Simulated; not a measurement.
# How ZrC absorbs and reflects light

What colour and refractive index does ZrC have at this level of theory? The cell comes from an older database entry, whose edges can differ from later determinations, mostly by under a per cent.

Calculated with an electronic-structure code; DFT, PBE, plane-wave PAW, default files, scalar-relativistic, independent-particle optical response without local fields.

The database entry behind the starting cell differs from other determinations of this structure, so it need not match the best structure at room temperature.

### Step 1. The starting structure

It takes space group Fm-3m (No. 225, cubic). Conventional cell: a = 4.730 Å, b = 4.730 Å, c = 4.730 Å, α = 90.00°, β = 90.00°, γ = 90.00°. Zr has 6 C at 2.37 Å nearest. Nearest to C lie 6 Zr at 2.37 Å. Farther neighbours, and contacts between anions beyond the nearest, are not listed.

### Step 2. Ground state and bands

The self-consistent density comes first; it also tells whether there is a gap, which decides the occupations and the need for a Drude term.

This step: DFT, PBE, plane-wave PAW, default files, scalar-relativistic, ground state.

The input, input.yaml:

```yaml
crystal:
  lattice:
    - [0.0, 2.365, 2.365]
    - [2.365, 0.0, 2.365]
    - [2.365, 2.365, 0.0]
  atoms:
    - { symbol: Zr, position: [0.5, 0.5, 0.5] }
    - { symbol: C, position: [0.0, 0.0, 0.0] }
kpoints:
  mp_grid: { grid: [8, 8, 8] }
  band_path:
    path:
      - [[0.0, 0.0, 0.0], [0.5, 0.0, 0.5], [0.5, 0.25, 0.75], [0.375, 0.375, 0.75], [0.0, 0.0, 0.0], [0.5, 0.5, 0.5], [0.625, 0.25, 0.625], [0.5, 0.25, 0.75], [0.5, 0.5, 0.5], [0.375, 0.375, 0.75]]
      - [[0.625, 0.25, 0.625], [0.5, 0.0, 0.5]]
    npoints: 6
scf:
  occupations: { method: fermi_dirac, width: 0.05 }
  n_extra_bands: 6
hamiltonian:
  xc: pbe
  pseudopotentials: { kind: paw }
output:
  forces: true
  stress: true
  populations: true
  write_bands: true
  write_density: true
  write_potential: true
  elf: true
  volumetric_format: npy
```

The run is started by

```console
$ dft run input.yaml --threads 4 --pin off --max-ram 8192MiB --backend cpu --events-out ev --progress --plain --runs-dir out
```

Log:

```text
scf.n_extra_bands = 6 over 8 filled bands (N_el = 16.0): the run solves 14 bands
Engine: dft, aarch64-unknown-linux-gnu
Pseudopotentials: kind: paw
Pseudopotential: Zr, paw, valence charge 12, recommended cutoff 420 eV (normal), Zr.paw
Pseudopotential: C, paw, valence charge 4, recommended cutoff 420 eV (normal), C.paw
Functional definition: PBE
  parameter kappa = 0.804
  parameter beta = 0.066725
  exchange = pbe_x(kappa = kappa, mu = beta*pi^2/3)
  correlation = pbe_c(beta = beta)
Crystal: 2 atoms, lattice volume = 26.456 Å³
Basis set: ecut = 420 eV, 531 PW (Γ), exchange–correlation on 48×48×48 points (8 copies of the dense FFT grid, shifted against one another)
Bands: 14, of which v1, the nominal top of the filled ones, is band 8 counted from 1 (7 counted from 0)
Symmetry: 48 space group operations
Space group: Fm-3m (ITA 225), of the structure as read, at distance tolerance 3.0e-5 Å
k-points: 29 of 512
Non-local potential: Zr, projectors of the file, l = 0: 3, l = 1: 2, l = 2: 2, l = 3: 2
Non-local potential: C, projectors of the file, l = 0: 2, l = 1: 2, l = 2: 1
PAW form: soft (Blöchl's): semilocal exchange-correlation on the pseudo side does not see the compensation charge
PAW one-centre angular grid: Zr, 590 points (default); XC on 64 Gauss nodes
PAW one-centre angular grid: C, 110 points (default); XC on 64 Gauss nodes
Initial density: superposition of atomic densities (neutral atoms: chi_scale 0, normalization atom), corrected by the library's trained network
Initial wavefunctions: pseudopotential atomic-orbital guess
Functional: x = pbe(κ = 0.804, μ = 0.219515), c = pbe(β = 0.066725)
SCF iter   1: F=—  HF=-4436.491788 eV  |F-HF|=—  |Δ(HF+E_count)|=         —  Δρ=1.62e-3  dr2=7.12e-4  ethr=1.77e-3  ⟨swp⟩=5.1  Hψ=1975  notcnv=0
preconditioner: auto → none  [metal: Δε(μ)=0.084 eV  Ē_g=19.544 eV  σ=0.050 eV  W_gap=0.35  n_scr=8 (ndim 8)  ℏωp=27.0 eV  f_vac=0.000  D(μ)=0.37/eV (n_scr^D=0)  sad-step TF]
SCF iter   2: F=—  HF=-4436.491387 eV  |F-HF|=—  |Δ(HF+E_count)|=   4.01e-4  Δρ=1.12e-3  dr2=4.22e-4  ethr=4.45e-6  ⟨swp⟩=2.4  Hψ=791  notcnv=0  defer=15
SCF iter   3: F=—  HF=-4436.491332 eV  |F-HF|=—  |Δ(HF+E_count)|=   5.53e-5  Δρ=3.95e-4  dr2=3.35e-5  ethr=2.63e-6  ⟨swp⟩=2.0  Hψ=456  notcnv=0  defer=15
SCF iter   4: F=—  HF=-4436.491317 eV  |F-HF|=—  |Δ(HF+E_count)|=   1.44e-5  Δρ=1.07e-4  dr2=2.09e-6  ethr=2.09e-7  ⟨swp⟩=2.2  Hψ=607  notcnv=0  defer=15
SCF iter   5: F=—  HF=-4436.491317 eV  |F-HF|=—  |Δ(HF+E_count)|=   2.58e-7  Δρ=2.46e-5  dr2=1.00e-7  ethr=1.31e-8  ⟨swp⟩=2.0  Hψ=600  notcnv=0  defer=15
SCF iter   6: F=-4436.491317 eV  HF=-4436.491317 eV  |F-HF|=1.04e-8  |Δ(HF+E_count)|=   2.54e-8  Δρ=8.99e-6  dr2=1.57e-8  ethr=6.25e-10  ⟨swp⟩=9.9  Hψ=2124  notcnv=0
SCF 1 converged in 6 iterations: F = -4436.491317 eV  dr2 = 1.57e-8
  greatest PAW one-centre occupation: 0.995 electrons in one spin orbital (limit 2), on the Zr atom at site 0 (counted from 0), in its partial waves of l = 0
NSCF: frozen V_eff on 62 k-points
SCF converged after 6 iterations
Free energy (F): -4436.491317 eV
Harris-Foulkes:  -4436.491317 eV  (|F-HF|=1.04e-8)
Internal energy: -4436.488420 eV  (E = F + TS)
E sigma→0 (E₀):  -4436.489868 eV
Entropy (-TS):   -0.002897 eV (-1.448 meV/atom)
Fermi energy:    14.505871 eV
--- Per-component energies (eV) ---
  E_band       = -54.042105
  E_kinetic    = 421.293313
  E_local      = -604.450605  (includes V_loc(G=0)·N_el)
  E_nonlocal   = 104.306332
  E_hartree    = 181.198173
  E_xc         = -211.041370
  E_vxc        = -252.252256  (∫ρ·V_xc dr)
  E_paw        = -3051.930473  (= ΣΔE_a)
  E_vpaw       = -85.333697  (= ΣTr[D̂ρ^β])
  E_aug_tail   = 0.000038  (compensation charges beyond the density's cutoff)
  E_ewald      = -1275.863827
  E_smearing   = -0.002897  (= −TS)
  E_closure    = -0.000000  (closes the sum)
  Σ components = -4436.491317   (vs F -4436.491317, Δ=0.00e0)
--- Forces (eV/Å), atoms counted from 1 ---
  atom   1  Zr     0.00000000     0.00000000    -0.00000000
  atom   2  C     -0.00000000     0.00000000     0.00000000
  max |Σ_I F_I| component: 3.47e-29 eV/Å
--- Stress (GPa, compression-positive) ---
       -2.937296      -0.000000      -0.000000
       -0.000000      -2.937296      -0.000000
       -0.000000      -0.000000      -2.937296
  P = ⅓ Tr σ = -2.9373 GPa (-29.373 kbar)
--- Band table (eV; the first three rows and the last of 29) ---
  k-point 0: bands = [... 4 lower, 3.3106, 15.4825, 15.4825, 15.4825, 15.6382, 15.6382, 15.6382, 17.3084, ... 2 higher]
  k-point 1: bands = [... 4 lower, 3.6479, 13.8088, 14.1806, 14.1806, 16.1285, 16.1285, 16.5813, 18.8288, ... 2 higher]
  k-point 2: bands = [... 4 lower, 4.5347, 11.8462, 12.8313, 12.8313, 17.0719, 17.0719, 17.2938, 21.1923, ... 2 higher]
  k-point 28: bands = [... 4 lower, 5.1475, 11.9569, 12.2195, 12.2195, 17.7828, 17.7828, 20.0868, 21.4249, ... 2 higher]
--- Löwdin populations: 2 sites ---
  site symbol       q [e]
     0     Zr     11.2159
     1      C      4.7402
  spilling = 0.002744 (of n_electrons = 16.000000)
```

Wall time 3.6 s (4 threads of Arm Neoverse V1, shared host); peak memory 0.33 GiB.

Read-outs:

```
free energy         : -4436.4913 eV
Fermi energy        : 14.51 eV
electrons           : 16
symmetry operations : 48
pressure            : -2.937 GPa
volume              : 26.46 Å³
gap on the path     : 0 eV
```

There are states at the Fermi level within the smearing, so the occupations stay smeared and the carriers get a Drude term. The cell is left with a pressure of -2.9 GPa, as it stands unrelaxed at this level.

Electronic bands along the path, in eV, zero at the Fermi level; # counts the bands kept:

| point | #1 | #2 | #3 | #4 | #5 | #6 | #7 | #8 |
| --- | --- | --- | --- | --- | --- | --- | --- | --- |
| Γ | -11.20 | 0.98 | 0.98 | 0.98 | 1.13 | 1.13 | 1.13 | 2.80 |
| halfway | -9.99 | -3.18 | -0.53 | -0.32 | -0.32 | 3.52 | 4.59 | 4.59 |
| X | -10.02 | -2.04 | -1.66 | 0.09 | 0.09 | 4.39 | 5.57 | 5.57 |
| halfway | -9.71 | -2.16 | -2.06 | -1.41 | 1.21 | 5.02 | 5.58 | 5.67 |
| W | -9.36 | -2.55 | -2.29 | -2.29 | 3.28 | 3.28 | 5.58 | 6.92 |
| halfway | -9.39 | -2.81 | -2.26 | -1.88 | 2.17 | 4.25 | 5.51 | 6.92 |
| K | -9.42 | -2.96 | -2.24 | -1.50 | 1.53 | 4.82 | 5.32 | 7.23 |
| halfway | -9.58 | -3.30 | -2.19 | -1.72 | 2.33 | 3.51 | 4.13 | 5.21 |
| Γ | -11.20 | 0.98 | 0.98 | 0.98 | 1.13 | 1.13 | 1.13 | 2.80 |
| halfway | -9.97 | -2.66 | -1.68 | -1.68 | 2.57 | 2.57 | 2.79 | 6.69 |
| L | -8.21 | -5.18 | -2.83 | -2.83 | 4.44 | 4.44 | 5.26 | 6.49 |
| halfway | -8.72 | -4.39 | -2.51 | -2.40 | 3.20 | 4.42 | 4.92 | 7.93 |
| U | -9.42 | -2.96 | -2.24 | -1.50 | 1.53 | 4.82 | 5.32 | 7.23 |
| halfway | -9.39 | -2.81 | -2.26 | -1.88 | 2.17 | 4.25 | 5.51 | 6.92 |
| W | -9.36 | -2.55 | -2.29 | -2.29 | 3.28 | 3.28 | 5.58 | 6.92 |
| halfway | -8.84 | -4.16 | -2.45 | -2.31 | 3.36 | 3.78 | 5.19 | 7.88 |
| L | -8.21 | -5.18 | -2.83 | -2.83 | 4.44 | 4.44 | 5.26 | 6.49 |
| halfway | -8.72 | -4.39 | -2.51 | -2.40 | 3.20 | 4.42 | 4.92 | 7.93 |
| K | -9.42 | -2.96 | -2.24 | -1.50 | 1.53 | 4.82 | 5.32 | 7.23 |
| jump to U | -9.42 | -2.96 | -2.24 | -1.50 | 1.53 | 4.82 | 5.32 | 7.23 |
| halfway | -9.85 | -2.11 | -2.03 | -0.51 | 0.43 | 5.32 | 5.37 | 5.52 |
| X | -10.02 | -2.04 | -1.66 | 0.09 | 0.09 | 4.39 | 5.57 | 5.57 |

The electronic bands as a text plot (rows in eV, shown from -8.0 to 7.1 only):

```
    6.8 |*           ***  *    *  *   *   *     ****   * *    *
    6.2 |    *      *      **            *              *
    5.6 |  ** ************               *     ******   *    ****
    4.9 |         **    ***  **     **    ******     *** ******
    4.3 | *  *  **  *  *  ********      ******* *     *******   *
    3.7 |  *****     **      ** ** *   *   *     *  ***   *
    3.0 |****         *   ***  *  *   *     *     ***      *
    2.4 | *          * *     **     ***      *   *          *
    1.8 |           *   **     *** ***        ***            *
    1.1 |**                     ****                          *
    0.5 | ***     **                                           *
   -0.1 |  ********             ** *                            *
   -0.7 | *  *     *           *    **                         *
   -1.4 |     ****      **     *    ***        *             **
   -2.0 |  **    ***************       *     *********      *****
   -2.6 |       *    ****  **         * ******  ************* *
   -3.3 |    ***         *   **               **    *        *
   -3.9 |                 ***          *     *       *      *
   -4.5 |                               *  **         *   **
   -5.2 |                                **            ***
   -5.8 |
   -6.4 |
   -7.1 |
   -7.7 |
         Γ       X    W  K        Γ      L     U  W     L   K|U X
```

Electrostatic potential energy in the ac plane of the conventional cell at fractional y = 0.000, with atoms of Zr and C within 0.2 Å of it. With pseudopotentials it is smooth inside the atoms' cores, unlike the true potential.

Values in eV, 13 rows by 14 columns, each cell a mean:
```
-51 -21   9  11  -1 -33 -59 -64 -48 -15   7  12  -2 -40
 -5   6  14  13   6 -10 -29 -34 -21   0  11  15  11   0
 11  13  15  15  12   7   2   0   4  10  14  15  14  12
  1   5  10  14  15  14  11  11  13  15  15  13   8   2
-33 -20   0  11  15  12   1  -4   7  14  14   7  -9 -28
-63 -47 -15   7  12  -2 -38 -50 -20   9  11  -1 -32 -58
-68 -54 -19   6  11  -8 -53 -65 -31   7  10  -4 -38 -64
-52 -36  -8   9  13   6 -19 -27  -6  12  12   2 -22 -46
-15  -6   6  13  15  14  10   8  12  15  14  10   0 -11
  8  10  13  15  14  12   9   8  10  13  15  14  12   9
  8  12  15  14  10   1 -10 -14  -5   6  13  15  14  10
-26  -5  12  12   3 -21 -45 -51 -35  -8   9  13   6 -18
-65 -30   7  10  -3 -38 -64 -68 -54 -19   6  11  -8 -52
```

Valence density in the ac plane of the conventional cell at fractional y = 0.000, with atoms of Zr and C within 0.2 Å of it. It is the smooth field of the valence electrons, not physical close to the nuclei.

Ten even steps from '_' (0.2 e/Å³) to '@' (3.9 e/Å³), each cell a mean:
```
----..__..**@@@@@@--____::--
::..______::++**==..____..::
____________....____________
..________________________..
**==..____..::::..______::++
@@%%--____::------..__..**@@
%%@@==____::--==--..__..##@@
@@##::____..::--::..__..==%%
--::________....________..--
____________________________
..________..::--::________..
--::..____==%%@@**::____..::
==--..__..##@@%%@@==____::--
```

### Step 3. Spectrum

The spectrum is a sum over vertical transitions between filled and empty bands at the fixed density, so many empty bands are needed.

This step: DFT, PBE, plane-wave PAW, default files, scalar-relativistic, independent-particle optical response without local fields.

input.yaml, the sections that differ from step 2:

```yaml
kpoints:
  mp_grid: { grid: [11, 11, 11] }
scf:
  occupations: { method: fermi_dirac, width: 0.05 }
output:
  optics:
    e_range: [0, 20]
    de: 0.05
    sigma: 0.1
    drude_damping: 0.03
    nscf_kmesh: { grid: [12, 12, 12] }
    bands: { spectra_wanted_up_to: 20 }
# crystal, hamiltonian: as in step 2
```

Log:

```text
[...]
Crystal: 2 atoms, lattice volume = 26.456 Å³
Basis set: ecut = 420 eV, 531 PW (Γ)
Bands: 12, of which v1, the nominal top of the filled ones, is band 8 counted from 1 (7 counted from 0)
Symmetry: 48 space group operations
[...]
k-points: 56 of 1331
[...]
SCF iter   1: F=—  HF=-4436.492490 eV  |F-HF|=—  |Δ(HF+E_count)|=         —  Δρ=1.67e-3  dr2=8.30e-4  ethr=1.77e-3  ⟨swp⟩=5.0  Hψ=3377  notcnv=0
[...]
SCF iter   8: F=-4436.492011 eV  HF=-4436.492011 eV  |F-HF|=1.82e-12  |Δ(HF+E_count)|=  3.73e-11  Δρ=1.17e-7  dr2=1.98e-12  ethr=1.00e-12  ⟨swp⟩=3.0  Hψ=1701  notcnv=0
SCF 1 converged in 8 iterations: F = -4436.492011 eV  dr2 = 1.98e-12
[...]
NSCF: frozen V_eff on 72 k-points
output.optics: what the bands over the 25 summed would add to eps1, eps2 and the energy-loss function is held between a lower and an upper bound (7 Lanczos steps). eps1, eps2 and their loss function (loss_summed_bands) are given on every row as the summed bands alone make them. Along an axis, on a row where the two bounds hold the loss function to about 1 % of the greater of itself and 0.5 % of |1/eps|, its cell (loss_completed) is given, with the completed eps1 and eps2 that it is formed of (a cell that is left empty reads nan in the table and null in the record). The two bounds hold it so along every axis on all 400 rows up to 20.000 eV. [rest of the remark cut]
SCF converged after 8 iterations
Free energy (F): -4436.492011 eV
[...]
Internal energy: -4436.488735 eV  (E = F + TS)
E sigma→0 (E₀):  -4436.490373 eV
Entropy (-TS):   -0.003276 eV (-1.638 meV/atom)
Fermi energy:    14.595739 eV
[...]
--- Band table (eV; the first three rows and the last of 56) ---
  k-point 0: bands = [... 4 lower, 3.3098, 15.4814, 15.4814, 15.4814, 15.6379, 15.6379, 15.6379, 17.3079]
  k-point 1: bands = [... 4 lower, 3.4910, 14.3332, 14.6010, 14.6010, 15.9604, 15.9604, 16.3715, 18.2440]
  k-point 2: bands = [... 4 lower, 3.9978, 12.9075, 13.5159, 13.5159, 16.4965, 16.4965, 16.8881, 19.8829]
  k-point 55: bands = [... 4 lower, 5.1709, 11.7052, 12.2195, 12.3945, 17.3741, 18.1557, 20.0586, 21.5117]
```

Elapsed: 7.6 s, on 4 threads; peak memory 0.88 GiB.

This step gave:

| Quantity | Value |
| --- | --- |
| main peak of the optical conductivity above 1 eV, first axis | 7.649 eV |
| Drude plasma energy, first axis | 3.215 eV |
| bands summed | 25 |
| spectra valid up to | 28.72 eV |
| program's estimate of the k-sum error in Im epsilon | 0.2 % |
| electrons in the f-sum | 13.62 |

The Im ε, any direction by photon energy; read off at these points:

photon energy (eV), Im ε, any direction and a bar:
```
     0.50       41.4 ##############################
     1.00       25.7 ###################
     1.50       18.2 #############
     2.00       16.4 ############
     2.50       13.1 #########
     3.00       11.4 ########
     3.50       11.1 ########
     4.00       11.1 ########
     4.50       10.5 #######
     5.00        9.3 #######
     5.50        8.9 ######
     6.00        9.3 #######
     6.50        9.0 ######
     7.00        6.5 ####
     7.50        8.7 ######
     7.65       12.0 ########
     8.00        4.9 ###
     8.50        5.6 ####
     9.00        4.5 ###
     9.50        4.9 ###
    10.00        5.4 ####
    10.50        3.9 ###
    11.00        2.4 #
    11.50        2.0 #
    12.00        1.3 #
    12.50        1.6 #
    13.00        1.7 #
    13.50        1.8 #
    14.00        1.2 #
    14.50        1.2 #
    15.00        1.0 
    15.50        1.6 #
    16.00        1.8 #
    16.50        1.3 #
    17.00        1.1 #
    17.50        0.9 
    18.00        0.7 
    18.50        0.6 
    19.00        0.4 
    19.50        0.4 
    20.00        0.4
```

(Part 1 of 2 ends here.)

[Long decimals in the printed logs are rounded to 6 places.]

[Logs are printed without paths, hosts, clocks, repeated set-up lines and the standing remarks that a program may print on its own settings, such as how far it seeks lower states.]

[Hosts, paths, dates, database ids (printed as entryN), source tags and the programs' standing remarks are cut or masked in the printed files.]

[Where the starting crystal was built by hand or by swapping elements, it need not be the compound's stable phase.]

[The count of steps not shown may lack steps that the program refused or didn't finish.]
